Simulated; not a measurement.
# Simulated STM of Pt(110)-(1x2)-Cu surface alloy, part 3 of 3

Aim: Tersoff-Hamann images and vacuum spectra of Pt(110)-(1x2)-Cu surface alloy.

Plane-wave DFT, PBE, built-in PAW (the session's first sound run).

So far, work function, upper face (eV): step 2 (relaxing the slab) 4.96; step 3 (band densities for the images) 4.95.

## 4. Varying the input

Level of this step: plane-wave DFT, PBE, built-in PAW; Tersoff-Hamann images.

A run with a changed input: it repeats the earlier run that gave the images with kpoints.mp_grid.grid from [8, 22, 1] to [2, 6, 1]; its output block differs too.

Contents of input.yaml:

```yaml
crystal:
  lattice:
    - [7.84, 0.0, 0.0]
    - [0.0, 2.7718585823, 0.0]
    - [0.0, 0.0, 22.8437171645]
  atoms:
    - { symbol: Pt, position: [0.0, 0.0, 0.3720935581] }
    - { symbol: Pt, position: [0.5, 0.0, 0.3720935581] }
    - { symbol: Pt, position: [0.25, 0.5, 0.4327636006] }
    - { symbol: Pt, position: [0.75, 0.5, 0.4327636006] }
    - { symbol: Pt, position: [0.0, 0.0, 0.4937651231] }
    - { symbol: Pt, position: [0.5, 0.0, 0.4968579329] }
    - { symbol: Pt, position: [0.2606792606, 0.5, 0.563797227] }
    - { symbol: Pt, position: [0.7393207394, 0.5, 0.563797227] }
    - { symbol: Pt, position: [0.0, 0.0, 0.6112830036] }
    - { symbol: Cu, position: [0.5, 0.0, 0.612938556] }
kpoints:
  mp_grid: { grid: [2, 6, 1] }
hamiltonian:
  xc: pbe
scf:
  occupations: { method: fermi_dirac, width: 0.05 }
  convergence: { dr2_threshold: 1.0e-09 }
  n_extra_bands: 22
efield:
  axis: 3
  dipole_correction: true
  ramp_position: 0.97
  ramp_width: 0.06
output:
  band_densities: [{ e_range: [-0.4, 0] }, { e_range: [0, 0.4] }]
  write_potential: true
  write_density: true
  volumetric_format: npy
```

On the command line:

```bash
> dft run input.yaml --threads 4 --pin off --max-ram 6144MiB --backend cpu --events-out ev --progress --plain --runs-dir out
```

Numbers of over 12 decimals in the logs are rounded to 6 here.

Log:

```text
[...]
Crystal: 10 atoms, lattice volume = 496.425 Å³
Basis set: ecut = 420 eV, 9739 PW (Γ)
Bands: 113, of which v1, the nominal top of the filled ones, is band 91 counted from 1 (90 counted from 0)
Symmetry: 4 space group operations
[...]
k-points: 8 of 12
[...]
SCF iter   1: F=—  HF=-119328.126467 eV  |F-HF|=—  |Δ(HF+E_count)|=         —  Δρ=8.71e-3  dr2=2.46e0  ethr=1.77e-3  p=0.018 e·Å  D=6.48e-3 V/Å  ΔV_dip=-0.15 eV  dr2_dipole=5.21e-1  V_vac-E_F(+/−)=4.86/5.01 eV  ⟨swp⟩=8.2  Hψ=3896  notcnv=0  defer=26
[...]
SCF iter  15: F=-119328.052683 eV  HF=-119328.052683 eV  |F-HF|=6.27e-9  |Δ(HF+E_count)|=   3.97e-9  Δρ=2.17e-7  dr2=3.91e-10  ethr=1.00e-12  p=0.040 e·Å  D=1.44e-2 V/Å  ΔV_dip=-0.33 eV  dr2_dipole=9.67e-12  V_vac-E_F(+/−)=4.99/5.32 eV  ⟨swp⟩=16.6  Hψ=3503  notcnv=0
SCF 1 converged in 15 iterations: F = -119328.052683 eV  dr2 = 3.91e-10
[...]
SCF converged after 15 iterations
Free energy (F): -119328.052683 eV
[...]
Internal energy: -119327.937475 eV  (E = F + TS)
E sigma→0 (E₀):  -119327.995079 eV
Entropy (-TS):   -0.115208 eV (-11.521 meV/atom)
Fermi energy:    3.100348 eV
Dipole field:    D = 0.014420 V/Å  (p = 0.039559 e·Å, saw-weighted, corrected)
Work function:   Φ+ = 4.9941 eV   Φ− = 5.3235 eV
[...]
--- Band table (eV; the first three rows and the last of 8) ---
  k-point 0: bands = [... 87 lower, 2.7662, 2.7842, 2.7919, 3.0459, 3.0545, 3.1341, 3.1618, 3.1633, ... 18 higher]
  k-point 1: bands = [... 87 lower, 2.5139, 2.5431, 2.7789, 2.8942, 2.9484, 3.0400, 3.3273, 3.5013, ... 18 higher]
  k-point 2: bands = [... 87 lower, 2.8008, 2.8438, 2.9246, 3.3194, 3.3438, 3.6828, 4.0593, 4.1893, ... 18 higher]
  k-point 7: bands = [... 87 lower, 3.4437, 3.4750, 3.4777, 4.9434, 5.1042, 5.1293, 5.3413, 6.2821, ... 18 higher]
--- Band densities, each state counted as filled ---
  window                                       electrons  max residual (eV)  cut levels
  e_range: [-0.4, 0]                            6.666667             2.8e-6           0
  e_range: [0, 0.4]                             5.166667             2.8e-5           0
```

The job ended after 13 s (4 threads of AMD EPYC 7B13 (Zen 3), shared host; peak memory 1.5 GiB; 49 s of CPU time).

| quantity | this run | earlier run | difference |
| --- | --- | --- | --- |
| work function, upper face (eV) | 4.994 | 4.952 | 0.043 |
| work function, lower face (eV) | 5.324 | 5.310 | 0.014 |
| dipole along the normal (e·Å) | 0.03956 | 0.04300 | -0.0034 |
| decay constant at -0.4 V (Å⁻¹) | 1.176 | 1.179 | -0.0024 |
| corrugation at -0.4 V, setpoint from 3 Å (Å) | 0.5423 | 0.6469 | -0.10 |
| decay constant at +0.4 V (Å⁻¹) | 1.154 | 1.154 | 5.4e-4 |
| corrugation at +0.4 V, setpoint from 3 Å (Å) | 0.8294 | 0.6619 | 0.17 |

What moves beyond 0.01 in its unit (for the dipole 0.5 % and 5e-5 e·Å, for corrugations under 0.1 Å a tenth of their size): corrugation at +0.4 V, setpoint from 3 Å (+0.167 Å), dipole along the normal (-0.00344 e·Å), corrugation at -0.4 V, setpoint from 3 Å (-0.105 Å), work function, upper face (+0.0425 eV) and work function, lower face (+0.0139 eV).

The change shows in the results, which are not taken further.

## 5. A changed input

An input spoilt on purpose, to show how the run answers: it repeats the earlier run that gave the images with efield.ramp_position from 0.97 to 0.471, and scf.max_iter set to 80; its output block differs too.

Changes to input.yaml since step 4:

```diff
@@ -17,3 +17,3 @@
 kpoints:
-  mp_grid: { grid: [2, 6, 1] }
+  mp_grid: { grid: [8, 22, 1] }
 hamiltonian:
@@ -24,2 +24,3 @@
   n_extra_bands: 22
+  max_iter: 80
 efield:
@@ -27,3 +28,3 @@
   dipole_correction: true
-  ramp_position: 0.97
+  ramp_position: 0.471
   ramp_width: 0.06
```

Log:

```text
scf.n_extra_bands = 22 over 91 filled bands (N_el = 181.0): the run solves 113 bands
Engine: dft, x86_64-unknown-linux-gnu
Pseudopotentials: kind: paw
Pseudopotential: Pt, paw, valence charge 18, recommended cutoff 420 eV (normal), Pt.paw
Pseudopotential: Cu, paw, valence charge 19, recommended cutoff 420 eV (normal), Cu.paw
Functional definition: PBE
  parameter kappa = 0.804
  parameter beta = 0.066725
  exchange = pbe_x(kappa = kappa, mu = beta*pi^2/3)
  correlation = pbe_c(beta = beta)
Crystal: 10 atoms, lattice volume = 496.425 Å³
Basis set: ecut = 420 eV, 9739 PW (Γ)
Bands: 113, of which v1, the nominal top of the filled ones, is band 91 counted from 1 (90 counted from 0)
Symmetry: 4 space group operations
Space group: Pmm2 (ITA 25), of the structure as read, at distance tolerance 7.9e-5 Å
k-points: 60 of 176
Non-local potential: Pt, projectors of the file, l = 0: 3, l = 1: 2, l = 2: 2, l = 3: 1
Non-local potential: Cu, projectors of the file, l = 0: 3, l = 1: 2, l = 2: 3, l = 3: 1
PAW form: soft (Blöchl's): semilocal exchange-correlation on the pseudo side does not see the compensation charge
PAW one-centre angular grid: Pt, 590 points (default); XC on 64 Gauss nodes
PAW one-centre angular grid: Cu, 590 points (default); XC on 64 Gauss nodes
Initial density: superposition of atomic densities (neutral atoms: chi_scale 0, normalization atom), corrected by the library's trained network
Initial wavefunctions: pseudopotential atomic-orbital guess
Functional: x = pbe(κ = 0.804, μ = 0.219515), c = pbe(β = 0.066725)
Error: efield: ion 4 (Pt) at fractional coordinate 0.4938 along the field axis lies inside the sawtooth ramp with 2 of the planes that the density is read on at each end, [0.4585, 0.5435] — the ramp must sit in vacuum (an ion there feels the fictitious reversed slope); set or move the ramp (efield.ramp_position / ramp_width) or move the geometry
```

Elapsed: 0.57 s, on 4 threads; peak memory 1.4 GiB.

The input was rejected at the start.

The program's message: “Error: efield: ion 4 (Pt) at fractional coordinate 0.4938 along the field axis lies inside the sawtooth ramp with 2 of the planes that the density is read on at each end, [0.4585, 0.5435] — the ramp m …”

The fault put into the input: the ramp among the atoms.

## 6. What came out

| Item | Value |
| --- | --- |
| work function | 4.95 eV |
| filled states, sample bias -0.05 V, setpoint the mean density at 3 Å | corrugation 1.2 Å, highest over Pt |
| filled states, sample bias -0.05 V, setpoint the mean density at 5 Å | corrugation 0.90 Å, highest over Pt |
| filled states, sample bias -0.4 V, setpoint the mean density at 3 Å | corrugation 0.65 Å, highest over Pt |
| filled states, sample bias -0.4 V, setpoint the mean density at 5 Å | corrugation 0.25 Å, highest over Pt |
| filled states, sample bias -1.2 V, setpoint the mean density at 3 Å | corrugation 0.54 Å, highest over Pt |
| filled states, sample bias -1.2 V, setpoint the mean density at 5 Å | corrugation 0.21 Å, highest over Pt |
| empty states, sample bias +0.05 V, setpoint the mean density at 3 Å | corrugation 0.71 Å, highest over Pt |
| empty states, sample bias +0.05 V, setpoint the mean density at 5 Å | corrugation 0.37 Å, highest over Pt |
| empty states, sample bias +0.4 V, setpoint the mean density at 3 Å | corrugation 0.66 Å, highest over Pt |
| empty states, sample bias +0.4 V, setpoint the mean density at 5 Å | corrugation 0.36 Å, highest over Pt |
| empty states, sample bias +1.2 V, setpoint the mean density at 3 Å | corrugation 0.50 Å, highest over Pt |
| empty states, sample bias +1.2 V, setpoint the mean density at 5 Å | corrugation 0.22 Å, highest over Pt |

The bright spots lie over Pt in the filled states and over Pt in the empty states, with corrugations from 0.21 to 1.2 Å. Between 3 and 5 Å the density falls as exp(−2κz) with κ from 1.15 to 1.24 Å⁻¹, so the current drops by a factor of 9.9 to 12 per ångström. Windows of 0.1 eV or less hold few states of the mesh, so their images are sensitive to sampling. The Tersoff-Hamann model takes an s-wave tip and leaves out forces between tip and sample. The in-plane cell was held at the value typed in, not relaxed. Spin-orbit coupling is left out, which matters for the bands of elements this heavy.

[Logs are printed without paths, hosts, clocks, repeated set-up lines and the standing remarks that a program may print on its own settings, such as how far it seeks lower states.]

[Hosts, paths, dates, database ids (printed as entryN), source tags and the programs' standing remarks are cut or masked in the printed files.]
